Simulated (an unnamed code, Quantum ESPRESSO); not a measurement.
# alpha-In2Te3 ferroelectric layer, 1 layer: simulated STM images, part 2 of 5

What would a tunnelling microscope show on alpha-In2Te3 ferroelectric layer, 1 layer at either bias?

Quantum ESPRESSO 7.5; plane-wave DFT, PBE, GBRV ultrasoft pseudopotentials; geometry and cross-check by the unnamed code with PAW datasets.

So far. Step 2 (Relaxation with the unnamed code): The relaxation lowers the energy by 28 meV an atom.

### 3. SCF with pw.x

The faces differ, yet the run goes without a dipole correction: the window maps sit close to the surface, but its vacuum levels are no clean work functions.

Level of this step: plane-wave DFT, PBE, GBRV ultrasoft pseudopotentials (Quantum ESPRESSO 7.5).

Contents of scf.in:

```
&control
  prefix = 'scf'
  outdir = './out'
  pseudo_dir = './pseudo'
  calculation = 'scf'
  tprnfor = .true.
/
&system
  ibrav = 0
  nat = 5
  ntyp = 2
  ecutwfc = 40
  ecutrho = 200
  occupations = 'smearing'
  smearing = 'gaussian'
  degauss = 0.01
/
&electrons
  conv_thr = 1e-07
  mixing_beta = 0.4
  electron_maxstep = 120
  mixing_mode = 'local-TF'
/
ATOMIC_SPECIES
  Te  127.6000  te_pbe_v1.uspp.F.UPF
  In  114.8180  in_pbe_v1.4.uspp.F.UPF
CELL_PARAMETERS angstrom
  4.40000000002798 0.00000000000000 0.00000000000000
  -2.20000000001399 3.81051177667577 0.00000000000000
  0.00000000000000 0.00000000000000 23.35238471210000
ATOMIC_POSITIONS crystal
  Te  -0.000000000000 -0.000000000000 0.345584891041
  In  0.333333333333 0.666666666667 0.403871888599
  Te  0.333333333333 0.666666666667 0.522100289988
  In  0.666666666667 0.333333333333 0.598893345658
  Te  -0.000000000000 -0.000000000000 0.661813409514
K_POINTS automatic
  6 6 1 0 0 0
```

Launch:

```console
OMP_NUM_THREADS=1 mpirun -n 4 pw.x -nk 2 -in scf.in > scf.out
```

The program printed:

```text
Program PWSCF v.7.5 starts
[citation notice left out]

     Parallel version (MPI & OpenMP), running on       4 processor cores
     Number of MPI processes:                 4
     Threads/MPI process:                     1

     MPI processes distributed on     1 nodes
[...]
Current dimensions of program PWSCF are:
     Max number of different atomic species (ntypx) = 10
     Max number of k-points (npk) =  40000
     Max angular momentum in pseudopotentials (lmaxx) =  4
     Message from routine setup:
     using ibrav=0 with symmetry is DISCOURAGED, use correct ibrav instead

     K-points division:     npool     =       2
     R & G space division:  proc/nbgrp/npool/nimage =       2
     Subspace diagonalization in iterative solution of the eigenvalue problem:
     a serial algorithm will be used

     Parallelization info
     --------------------
     sticks:   dense  smooth     PW     G-vecs:    dense   smooth      PW
     Min         477     378    111                63171    45147    7064
     Max         478     379    112                63190    45150    7065
     Sum         955     757    223               126361    90297   14129

     Using Slab Decomposition

     bravais-lattice index     =            0
     lattice parameter (alat)  =       8.3148  a.u.
     unit-cell volume          =    2642.1886 (a.u.)^3
     number of atoms/cell      =            5
     number of atomic types    =            2
     number of electrons       =        44.00
     number of Kohn-Sham states=           26
     kinetic-energy cutoff     =      40.0000  Ry
     charge density cutoff     =     200.0000  Ry
     scf convergence threshold =      1.0E-07
     mixing beta               =       0.4000
     number of iterations used =            8  local-TF  mixing
     Exchange-correlation=  SLA  PW   PBX  PBC
                           (   1   4   3   4   0   0   0)

     celldm(1)=   8.314795  celldm(2)=   0.000000  celldm(3)=   0.000000
     celldm(4)=   0.000000  celldm(5)=   0.000000  celldm(6)=   0.000000

     crystal axes: (cart. coord. in units of alat)
               a(1) = (   1.000000   0.000000   0.000000 )
               a(2) = (  -0.500000   0.866025   0.000000 )
               a(3) = (   0.000000   0.000000   5.307360 )

     reciprocal axes: (cart. coord. in units 2 pi/alat)
               b(1) = (  1.000000  0.577350 -0.000000 )
               b(2) = (  0.000000  1.154701  0.000000 )
               b(3) = (  0.000000 -0.000000  0.188418 )

     PseudoPot. # 1 for Te read from file:
     ./pseudo/te_pbe_v1.uspp.F.UPF
     Pseudo is Ultrasoft + core correction, Zval =  6.0
     Generated by new atomic code, or converted to UPF format
     Using radial grid of  891 points,  5 beta functions with:
                l(1) =   0
                l(2) =   0
                l(3) =   1
                l(4) =   1
                l(5) =   2
     Q(r) pseudized with  6 coefficients,  rinner =    1.800   1.800   1.800
                                                       1.800   1.800

     PseudoPot. # 2 for In read from file:
     ./pseudo/in_pbe_v1.4.uspp.F.UPF
     Pseudo is Ultrasoft + core correction, Zval = 13.0
     Generated by new atomic code, or converted to UPF format
     Using radial grid of  889 points,  6 beta functions with:
                l(1) =   0
                l(2) =   0
                l(3) =   1
                l(4) =   1
                l(5) =   2
                l(6) =   2
     Q(r) pseudized with  6 coefficients,  rinner =    1.400   1.400   1.400
                                                       1.400   1.400

     atomic species   valence    mass     pseudopotential
     Te                6.00   127.60000     Te( 1.00)
     In               13.00   114.81800     In( 1.00)

      6 Sym. Ops. (no inversion) found

   Cartesian axes

     site n.     atom                  positions (alat units)
         1        Te     tau(   1) = (   0.0000000   0.0000000   1.8341435  )
         2        In     tau(   2) = (  -0.0000000   0.5773503   2.1434936  )
         3        Te     tau(   3) = (  -0.0000000   0.5773503   2.7709743  )
         4        In     tau(   4) = (   0.5000000   0.2886751   3.1785427  )
         5        Te     tau(   5) = (   0.0000000   0.0000000   3.5124821  )

     number of k points=     7  Gaussian smearing, width (Ry)=  0.0100
                       cart. coord. in units 2pi/alat
        k(    1) = (   0.0000000   0.0000000   0.0000000), wk =   0.0555556
        k(    2) = (   0.0000000   0.1924501   0.0000000), wk =   0.3333333
        k(    3) = (   0.0000000   0.3849002   0.0000000), wk =   0.3333333
        k(    4) = (   0.0000000  -0.5773503   0.0000000), wk =   0.1666667
        k(    5) = (   0.1666667   0.2886751   0.0000000), wk =   0.3333333
        k(    6) = (   0.1666667   0.4811252   0.0000000), wk =   0.6666667
        k(    7) = (   0.3333333   0.5773503   0.0000000), wk =   0.1111111

     Dense  grid:   126361 G-vectors     FFT dimensions: (  40,  40, 200)

     Smooth grid:    90297 G-vectors     FFT dimensions: (  36,  36, 180)

     Initial potential from superposition of free atoms

     starting charge      40.9993, renormalised to      44.0000

     negative rho (up, down):  3.293E-04 0.000E+00
     Starting wfcs are   30 randomized atomic wfcs

     Self-consistent Calculation

     iteration #  1     ecut=    40.00 Ry     beta= 0.40
     Davidson diagonalization with overlap
     ethr =  1.00E-02,  avg # of iterations =  3.0

     negative rho (up, down):  3.348E-06 0.000E+00

     total energy              =    -346.94672560 Ry
     estimated scf accuracy    <       3.01548528 Ry

     iteration #  2     ecut=    40.00 Ry     beta= 0.40
[...]
negative rho (up, down):  5.552E-06 0.000E+00

[...]
total energy              =    -346.32460179 Ry
     estimated scf accuracy    <       1.40446938 Ry

     iteration #  3     ecut=    40.00 Ry     beta= 0.40
[...]
negative rho (up, down):  3.399E-06 0.000E+00

[...]
total energy              =    -346.53290343 Ry
     estimated scf accuracy    <       0.14190558 Ry

     iteration #  4     ecut=    40.00 Ry     beta= 0.40
[...]
negative rho (up, down):  1.647E-06 0.000E+00

[...]
total energy              =    -346.54397371 Ry
     estimated scf accuracy    <       0.02690381 Ry

     iteration #  5     ecut=    40.00 Ry     beta= 0.40
[...]
negative rho (up, down):  3.736E-07 0.000E+00

[...]
total energy              =    -346.54616912 Ry
     estimated scf accuracy    <       0.00764969 Ry

     iteration #  6     ecut=    40.00 Ry     beta= 0.40
[...]
negative rho (up, down):  2.310E-07 0.000E+00

[...]
total energy              =    -346.54697505 Ry
     estimated scf accuracy    <       0.00269792 Ry

     iteration #  7     ecut=    40.00 Ry     beta= 0.40
[...]
negative rho (up, down):  6.726E-08 0.000E+00

[...]
total energy              =    -346.54685527 Ry
     estimated scf accuracy    <       0.00121962 Ry

     iteration #  8     ecut=    40.00 Ry     beta= 0.40
[...]
negative rho (up, down):  1.015E-06 0.000E+00

[...]
total energy              =    -346.54692776 Ry
     estimated scf accuracy    <       0.00045775 Ry

     iteration #  9     ecut=    40.00 Ry     beta= 0.40
[...]
negative rho (up, down):  1.370E-06 0.000E+00

[...]
total energy              =    -346.54697923 Ry
     estimated scf accuracy    <       0.00016915 Ry

     iteration # 10     ecut=    40.00 Ry     beta= 0.40
[...]
negative rho (up, down):  3.638E-06 0.000E+00

[...]
total energy              =    -346.54700979 Ry
     estimated scf accuracy    <       0.00009049 Ry

     iteration # 11     ecut=    40.00 Ry     beta= 0.40
[...]
negative rho (up, down):  2.368E-05 0.000E+00

[...]
total energy              =    -346.54704039 Ry
     estimated scf accuracy    <       0.00001707 Ry

     iteration # 12     ecut=    40.00 Ry     beta= 0.40
[...]
negative rho (up, down):  2.012E-04 0.000E+00

[...]
total energy              =    -346.54704707 Ry
     estimated scf accuracy    <       0.00001089 Ry

     iteration # 13     ecut=    40.00 Ry     beta= 0.40
[...]
negative rho (up, down):  2.618E-05 0.000E+00

[...]
total energy              =    -346.54704897 Ry
     estimated scf accuracy    <       0.00000715 Ry

     iteration # 14     ecut=    40.00 Ry     beta= 0.40
[...]
negative rho (up, down):  2.319E-04 0.000E+00

[...]
total energy              =    -346.54704921 Ry
     estimated scf accuracy    <       0.00000247 Ry

     iteration # 15     ecut=    40.00 Ry     beta= 0.40
[...]
negative rho (up, down):  1.768E-04 0.000E+00

[...]
total energy              =    -346.54704951 Ry
     estimated scf accuracy    <       0.00000014 Ry

     iteration # 16     ecut=    40.00 Ry     beta= 0.40
[...]
negative rho (up, down):  1.185E-04 0.000E+00

[...]
End of self-consistent calculation

          k = 0.0000 0.0000 0.0000 ( 11375 PWs)   bands (ev):

   -15.1532 -15.1150 -15.1150 -15.0494 -15.0494 -14.5649 -14.5649 -14.5235
   -14.4990 -14.4990 -12.0141 -11.5018 -10.5862  -5.6226  -3.7665  -1.5280
    -1.5280  -1.4147  -0.7286  -0.7286  -0.5004  -0.5004   0.2602   0.9932
     2.5778   3.1910

          k = 0.0000 0.1925 0.0000 ( 11337 PWs)   bands (ev):

   -15.1562 -15.1260 -15.1087 -15.0534 -15.0482 -14.5885 -14.5601 -14.5162
   -14.5016 -14.4960 -11.8222 -11.3301 -10.4625  -5.6005  -4.0403  -2.6343
    -2.0776  -1.8368  -1.4314  -1.2751  -1.0704  -0.3587   0.9601   1.5934
     2.6216   3.2651

          k = 0.0000 0.3849 0.0000 ( 11256 PWs)   bands (ev):

   -15.1823 -15.1280 -15.0983 -15.0594 -15.0434 -14.6342 -14.5536 -14.5130
   -14.4960 -14.4867 -11.3624 -10.9108 -10.2284  -5.8648  -5.0416  -3.4766
    -3.0407  -2.3260  -1.9631  -1.8705  -1.2358  -0.4662   0.6452   1.0921
     2.2682   3.4705

          k = 0.0000-0.5774 0.0000 ( 11262 PWs)   bands (ev):

   -15.1988 -15.1256 -15.0945 -15.0617 -15.0395 -14.6564 -14.5518 -14.5153
   -14.4897 -14.4805 -11.0651 -10.6357 -10.1449  -6.2277  -5.6072  -3.6767
    -3.2134  -2.5307  -2.1893  -2.0999  -1.2158  -0.5468   0.4321   0.6884
     2.0531   3.3053

          k = 0.1667 0.2887 0.0000 ( 11269 PWs)   bands (ev):

   -15.1723 -15.1300 -15.1015 -15.0569 -15.0462 -14.6159 -14.5623 -14.5073
   -14.5042 -14.4890 -11.4916 -11.0282 -10.2825  -5.7158  -4.7040  -3.2561
    -2.7562  -2.5315  -2.3499  -1.4208  -1.0995  -0.8578   1.1604   1.7273
     2.8362   3.1053

          k = 0.1667 0.4811 0.0000 ( 11283 PWs)   bands (ev):

   -15.1940 -15.1266 -15.0977 -15.0585 -15.0437 -14.6400 -14.5681 -14.5086
   -14.4944 -14.4846 -11.0755 -10.6398 -10.1366  -6.0917  -5.4977  -3.5798
    -3.3481  -2.9701  -2.4907  -2.0618  -1.4529  -0.8209   0.9960   1.3084
     2.6973   3.3799

[...]
the Fermi energy is    -0.0244 ev

!    total energy              =    -346.54704953 Ry
     estimated scf accuracy    <       0.00000006 Ry
     smearing contrib. (-TS)   =      -0.00000425 Ry
     internal energy E=F+TS    =    -346.54704528 Ry

     The total energy is F=E-TS. E is the sum of the following terms:
     one-electron contribution =   -1223.11431944 Ry
     hartree contribution      =     628.11210783 Ry
     xc contribution           =    -118.81788369 Ry
     ewald contribution        =     367.27305001 Ry

     convergence has been achieved in  16 iterations

     negative rho (up, down):  1.185E-04 0.000E+00

     Forces acting on atoms (cartesian axes, Ry/au):

     atom    1 type  1   force =     0.00000000    0.00000000   -0.00058212
     atom    2 type  2   force =     0.00000000   -0.00000000   -0.00032040
     atom    3 type  1   force =     0.00000000    0.00000000    0.00173911
     atom    4 type  2   force =     0.00000000    0.00000000   -0.00124396
     atom    5 type  1   force =     0.00000000    0.00000000    0.00040738

     Total force =     0.002276     Total SCF correction =     0.000937
     SCF correction compared to forces is large: reduce conv_thr to get better values

[...]
=------------------------------------------------------------------------------=
   JOB DONE.
=------------------------------------------------------------------------------=
```

This step gave:

```
free energy  : -4715.0128 eV
Fermi energy : -0.0244 eV
```

### 4. Electrostatic potential

The electrostatic potential (plot_num = 11) is written and averaged over planes.

Contents of pot.in:

```
&inputpp
  prefix = 'scf'
  outdir = './out'
  filplot = 'pot.dat'
  plot_num = 11
/
```

Launch:

```console
OMP_NUM_THREADS=1 mpirun -n 4 pp.x -in pot.in > pot.out
```

The program printed:

```text
[banner, memory and clock lines left out]
Program POST-PROC v.7.5 starts

          URL

     ./out/scf.save/

     IMPORTANT: XC functional enforced from input :
     Exchange-correlation= PBE
                           (   1   4   3   4   0   0   0)
     Any further DFT definition will be discarded
     Please, verify this is what you really want

     negative rho (up, down):  1.185E-04 0.000E+00

     Calling punch_plot, plot_num =  11
     Writing data to file  pot.dat
     Message from routine chdens:
     namelist plot not found or invalid, exiting
```

Read from the output:

| Property | Result |
| --- | --- |
| slope of the potential above | -0.06127 eV/Å |
| upper vacuum line continued to the top atoms, over the Fermi level | 5.248 eV |
| slope of the potential below | -0.06144 eV/Å |
| lower vacuum line continued to the bottom atoms, over the Fermi level | 4.268 eV |

Electrostatic potential energy of an electron; zero at the Fermi level, which the smearing puts inside the gap. Potential energy, planar mean against z:

z (Å), potential energy, planar mean (eV) and a bar from the least value:
```
      0.0        4.8 #################
      0.5        4.7 #################
      1.0        4.7 #################
      1.5        4.7 ################
      2.0        4.6 ################
      2.5        4.6 ################
      3.0        4.6 ################
      3.5        4.5 ################
      4.0        4.5 ################
      4.5        4.5 ################
      5.0        4.4 ################
      5.5        4.4 ################
      6.0        4.3 ################
      6.5        3.8 ###############
      7.0        2.1 #############
      7.5        6.0 ##################
      8.0       14.1 #############################
      8.5        6.4 ###################
      9.0       -7.1 #
      9.5       -8.2 
     10.0       -3.6 ######
     10.5        1.7 #############
     11.0        2.5 ##############
     11.5        4.3 ################
     12.0       14.6 #############################
     12.5       12.3 ##########################
     13.0        0.3 ###########
     13.5       -4.8 ####
     14.0       -7.7 #
     14.5       -5.4 ####
     15.0        7.2 ####################
     15.5       15.2 ##############################
     16.0        7.4 ####################
     16.5        2.8 ##############
     17.0        4.5 ################
     17.5        5.0 #################
     18.0        5.1 #################
     18.5        5.1 #################
     19.0        5.0 #################
     19.5        5.0 #################
     20.0        5.0 #################
     20.5        4.9 #################
     21.0        4.9 #################
     21.5        4.9 #################
     22.0        4.8 #################
     22.5        4.8 #################
     23.0        4.8 #################
```

The vacuum slopes by 61 meV/Å, alike on both sides: the field of the images of an uncorrected polar slab, so these levels are no clean work functions.

(Part 2 of 5 ends here.)

[Logs are printed without paths, hosts, clocks, repeated set-up lines and the standing remarks that a program may print on its own settings, such as how far it seeks lower states.]

[Hosts, paths, dates, database ids (printed as entryN), source tags and the programs' standing remarks are cut or masked in the printed files.]

[Maps of the electrostatic potential energy from the unnamed code leave out the sawtooth potential of an applied field or a dipole correction, so their vacuum need not be flat; planar profiles and work functions include it.]
